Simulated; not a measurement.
## ZrC (model cell, started as wurtzite): phonons and vibrational spectra

Task: relax ZrC (model cell, started as wurtzite), then find its harmonic phonons.

Main program and level: unnamed code; DFT PBEsol, scalar-relativistic, plane waves, PAW.

The structure was built from a prototype and need not be the compound's stable phase.

### Step 1. Set-up

Symmetry: P6_3mc, No. 186, hexagonal system. The conventional cell has a = 3.408 Å, b = 3.408 Å, c = 5.565 Å, α = 90.00°, β = 90.00°, γ = 120.00°. Nearest to Zr lie 4 C at 2.09 Å. C has 4 Zr at 2.09 Å nearest. Farther neighbours are not listed.

### Step 2. Rough relaxation

The start is far from rest, so a relaxation with loose tolerances brings it close first.

File input.yaml:

```yaml
crystal:
  lattice:
    - [3.40773, 0.0, 0.0]
    - [-1.70387, 2.95118, 0.0]
    - [0.0, 0.0, 5.56482]
  atoms:
    - { symbol: Zr, position: [0.333333, 0.666667, 0.0] }
    - { symbol: Zr, position: [0.666667, 0.333333, 0.5] }
    - { symbol: C, position: [0.333333, 0.666667, 0.375] }
    - { symbol: C, position: [0.666667, 0.333333, 0.875] }
kpoints:
  mp_grid: { grid: [6, 6, 4] }
hamiltonian:
  xc: pbesol
scf:
  occupations: { method: gaussian, width: 0.1 }
output:
  forces: true
  stress: true
  eigenvalues: true
relax:
  adjacent_minimum: "off"
  f_tol: 0.05
  max_steps: 80
  cell: { stress_tol: 0.5 }
```

Run with:

```
dft run input.yaml --threads 4 --pin off --max-ram 7168MiB --backend cpu --events-out ev --progress --plain --runs-dir out
```

Numbers of over 12 decimals in the logs are rounded to 6 here.

What it wrote:

```text
[...]
cell:  # Å, volume = 60.2322 Å³
    - [3.851699, 3.2628463055339226e-6, 0]
    - [-1.925852, 3.335668, 0]
    - [0, 0, 4.688065]
  atoms:
    - { symbol: Zr, position: [0.333333, 0.666667, -0.054941] }
    - { symbol: Zr, position: [0.666667, 0.333333, 0.445059] }
    - { symbol: C, position: [0.333333, 0.666667, 0.429941] }
    - { symbol: C, position: [0.666667, 0.333333, 0.929941] }
[key lines of the parts left out:]
SCF converged after 3 iterations
Free energy (F): -8753.069493 eV
Fermi energy:    12.084246 eV
P = ⅓ Tr σ = -0.0057 GPa (-0.057 kbar)
```

The job ended after 8 s (4 threads of Intel Xeon 6975P-C (Granite Rapids), shared host; peak memory 0.45 GiB; 26 s of CPU time).

Relaxation path:

| step | energy less that of the first step (eV) | largest force component (eV/Å) | pressure (GPa) | volume (Å³) |
| --- | --- | --- | --- | --- |
| 1 | 0.0000 | 0.4286 | 26.45 | 55.96 |
| 2 | -0.6544 | 0.3422 | 2.90 | 62.40 |
| 3 | -0.8880 | 0.6335 | -0.95 | 63.05 |
| 4 | -1.1980 | 0.8006 | -2.08 | 62.20 |
| 5 | -1.5007 | 0.6071 | -0.62 | 60.62 |
| 6 | -1.5329 | 0.0772 | 4.26 | 59.05 |
| 7 | -1.5838 | 0.1512 | -1.77 | 60.46 |
| 8 | -1.6004 | 0.0262 | -0.27 | 60.06 |
| 9 | -1.6008 | 0.0041 | 0.03 | 59.99 |
| 10* | -1.6452 | 0.0055 | 0.68 | 59.99 |
| 11 | -1.6455 | 0.0044 | -0.38 | 60.36 |
| 12 | -1.6459 | 0.0000 | -0.01 | 60.23 |
| 13* | -1.6460 | 0.0000 | -0.01 | 60.23 |

Relaxation steps marked * repeat the geometry before them on a plane-wave basis chosen anew for their cell, so energy and pressure can jump there.

Forces are held to the 12 operations that the run works with; a distortion that breaks them can't arise in this run.

| cell as run | before | after | change |
| --- | --- | --- | --- |
| a (Å) | 3.408 | 3.852 | +13.0 % |
| b (Å) | 3.408 | 3.852 | +13.0 % |
| c (Å) | 5.565 | 4.688 | -15.8 % |
| volume (Å³/atom) | 13.99 | 15.06 | +7.6 % |

The atoms that moved most (Å, as changes of fractional coordinates times the final cell):

| atom | dx | dy | dz | length |
| --- | --- | --- | --- | --- |
| C4 | 0.000 | 0.000 | 0.258 | 0.258 |
| Zr1 | 0.000 | 0.000 | -0.258 | 0.258 |
| Zr2 | 0.000 | 0.000 | -0.258 | 0.258 |
| C3 | 0.000 | 0.000 | 0.258 | 0.258 |

Numbers from this step:

| Item | Value |
| --- | --- |
| pressure | -0.005711 GPa |
| volume per atom | 15.06 Å³ |
| gap on the k-mesh | 0 eV |

In this step the volume went from 13.99 to 15.06 Å³/atom.

### Step 3. Bringing the structure to rest

The cell and atoms are relaxed, since residual forces and stress would shift the frequencies.

File input.yaml:

```yaml
crystal:
  lattice:
    - [3.8516991929, 3.2628e-06, 0.0]
    - [-1.9258524221, 3.3356677173, 0.0]
    - [0.0, 0.0, 4.6880649012]
  atoms:
    - { symbol: Zr, position: [0.3333333333, 0.6666666667, -0.0549412302] }
    - { symbol: Zr, position: [0.6666666667, 0.3333333333, 0.4450587698] }
    - { symbol: C, position: [0.3333333333, 0.6666666667, 0.4299412302] }
    - { symbol: C, position: [0.6666666667, 0.3333333333, 0.9299412302] }
kpoints:
  mp_grid: { grid: [12, 12, 8] }
hamiltonian:
  xc: pbesol
scf:
  occupations: { method: gaussian, width: 0.1 }
output:
  forces: true
  stress: true
  eigenvalues: true
relax:
  adjacent_minimum: "off"
  f_tol: 0.005
  max_steps: 80
  cell: { stress_tol: 0.05 }
```

What it wrote:

```text
[...]
Crystal: 4 atoms, lattice volume = 60.232 Å³
Basis set: ecut = 420 eV, 1155 PW (Γ), exchange–correlation on 54×54×64 points (8 copies of the dense FFT grid, shifted against one another)
Bands: 20, of which v1, the nominal top of the filled ones, is band 16 counted from 1 (15 counted from 0)
Symmetry: 12 space group operations
[...]
k-points: 95 of 1152 (time reversal used)
[...]
cell:  # Å, volume = 60.2075 Å³
    - [3.857748, 3.2679136575765334e-6, 0]
    - [-1.928877, 3.340906, 1.21723877742014e-19]
    - [0, 1.7107502522279305e-19, 4.671457]
  atoms:
    - { symbol: Zr, position: [0.333333, 0.666667, -0.060301] }
    - { symbol: Zr, position: [0.666667, 0.333333, 0.439699] }
    - { symbol: C, position: [0.333333, 0.666667, 0.435301] }
    - { symbol: C, position: [0.666667, 0.333333, 0.935301] }
[key lines of the parts left out:]
SCF converged after 3 iterations
Free energy (F): -8753.078302 eV
Fermi energy:    12.006617 eV
P = ⅓ Tr σ = -0.0044 GPa (-0.044 kbar)
```

It took 27 s on 4 threads; peak memory 0.55 GiB; 87 s of CPU time.

The steps of the relaxation:

| step | energy less that of the first step (eV) | largest force component (eV/Å) | pressure (GPa) | volume (Å³) |
| --- | --- | --- | --- | --- |
| 1 | 0.0000 | 0.1084 | 0.02 | 60.23 |
| 2 | -0.0019 | 0.0801 | 0.11 | 60.19 |
| 3 | -0.0018 | 0.0041 | -1.48 | 60.69 |
| 4 | -0.0045 | 0.0022 | 0.30 | 60.12 |
| 5 | -0.0047 | 0.0014 | 0.01 | 60.20 |
| 6 | -0.0047 | 0.0008 | -0.01 | 60.21 |
| 7 | -0.0047 | 0.0004 | 0.00 | 60.21 |
| 8* | -0.0046 | 0.0004 | 0.00 | 60.21 |

Relaxation steps marked * repeat the geometry before them on a plane-wave basis chosen anew for their cell, so energy and pressure can jump there.

The run keeps the 12 symmetry operations that it works with, so distortions that break them were not tested.

| conventional cell, symmetrised | before | after | change |
| --- | --- | --- | --- |
| a (Å) | 3.852 | 3.858 | +0.2 % |
| b (Å) | 3.852 | 3.858 | +0.2 % |
| c (Å) | 4.688 | 4.671 | -0.4 % |
| volume (Å³/atom) | 15.06 | 15.05 | -0.0 % |

The atoms that moved most (Å, as changes of fractional coordinates times the final cell):

| atom | dx | dy | dz | length |
| --- | --- | --- | --- | --- |
| C3 | 0.000 | 0.000 | 0.025 | 0.025 |
| Zr2 | 0.000 | 0.000 | -0.025 | 0.025 |
| Zr1 | 0.000 | 0.000 | -0.025 | 0.025 |
| C4 | 0.000 | 0.000 | 0.025 | 0.025 |

Final coordinates:

```xyz
4
Lattice="3.8577 0.0000 0.0000 -1.9289 3.3409 0.0000 0.0000 0.0000 4.6715" Properties=species:S:1:pos:R:3 pbc="T T T"
Zr    0.0000    2.2273   -0.2817
Zr    1.9289    1.1136    2.0540
C     0.0000    2.2273    2.0335
C     1.9289    1.1136    4.3692
```

This step gave:

```yaml
pressure: -0.004402 GPa
volume_per_atom: 15.05 Å³
```

In this step the volume went from 15.06 to 15.05 Å³/atom.

### Step 4. Tight relaxation

Phonons need a cell at rest on their own settings, so the relaxation is repeated with tight tolerances on forces and stress, using the mesh and the filling of the phonon run that follows.

File input.yaml:

```yaml
crystal:
  lattice:
    - [3.8577478829, 3.2679e-06, 0.0]
    - [-1.9288767715, 3.340906034, 0.0]
    - [0.0, 0.0, 4.6714573454]
  atoms:
    - { symbol: Zr, position: [0.3333333333, 0.6666666667, -0.0603008015] }
    - { symbol: Zr, position: [0.6666666667, 0.3333333333, 0.4396991985] }
    - { symbol: C, position: [0.3333333333, 0.6666666667, 0.4353008015] }
    - { symbol: C, position: [0.6666666667, 0.3333333333, 0.9353008015] }
kpoints:
  mp_grid: { grid: [12, 12, 8] }
hamiltonian:
  xc: pbesol
scf:
  occupations: { method: methfessel_paxton, width: 0.15 }
output:
  forces: true
  stress: true
  eigenvalues: true
relax:
  adjacent_minimum: "off"
  f_tol: 0.001
  max_steps: 60
  cell: { stress_tol: 0.01 }
```

What it wrote:

```text
[...]
Crystal: 4 atoms, lattice volume = 60.208 Å³
Basis set: ecut = 420 eV, 1155 PW (Γ), exchange–correlation on 54×54×64 points (8 copies of the dense FFT grid, shifted against one another)
Bands: 20, of which v1, the nominal top of the filled ones, is band 16 counted from 1 (15 counted from 0)
Symmetry: 12 space group operations
[...]
k-points: 95 of 1152 (time reversal used)
[...]
--- Relaxed structure (5 steps of the walk, 5 accepted, 1 SCFs on fresh bases) ---
[...]
cell:  # Å, volume = 60.2075 Å³
    - [3.857625, 3.267775751873757e-6, 0]
    - [-1.928815, 3.340799, 0]
    - [0, 0, 4.671757]
  atoms:
    - { symbol: Zr, position: [0.333333, 0.666667, -0.060021] }
    - { symbol: Zr, position: [0.666667, 0.333333, 0.439979] }
    - { symbol: C, position: [0.333333, 0.666667, 0.435021] }
    - { symbol: C, position: [0.666667, 0.333333, 0.935021] }
[key lines of the parts left out:]
SCF converged after 6 iterations
Free energy (F): -8753.077232 eV
Fermi energy:    12.013157 eV
P = ⅓ Tr σ = -0.0017 GPa (-0.017 kbar)
```

Wall time 29 s (4 threads); peak memory 0.52 GiB; 72 s of CPU time.

Little changed from the start: no atom moved by 0.005 Å and no cell edge by 0.1 %.

This step gave:

| Property | Result |
| --- | --- |
| pressure | -0.001713 GPa |

The largest force component left is 0.14 meV/Å and the pressure is -0.002 GPa, within the tolerances set. The cell now holds 15.05 Å³/atom.

(Part 1 of 2 ends here.)

[Logs are printed without paths, hosts, clocks, repeated set-up lines and the standing remarks that a program may print on its own settings, such as how far it seeks lower states.]

[Hosts, paths, dates, database ids (printed as entryN), source tags and the programs' standing remarks are cut or masked in the printed files.]
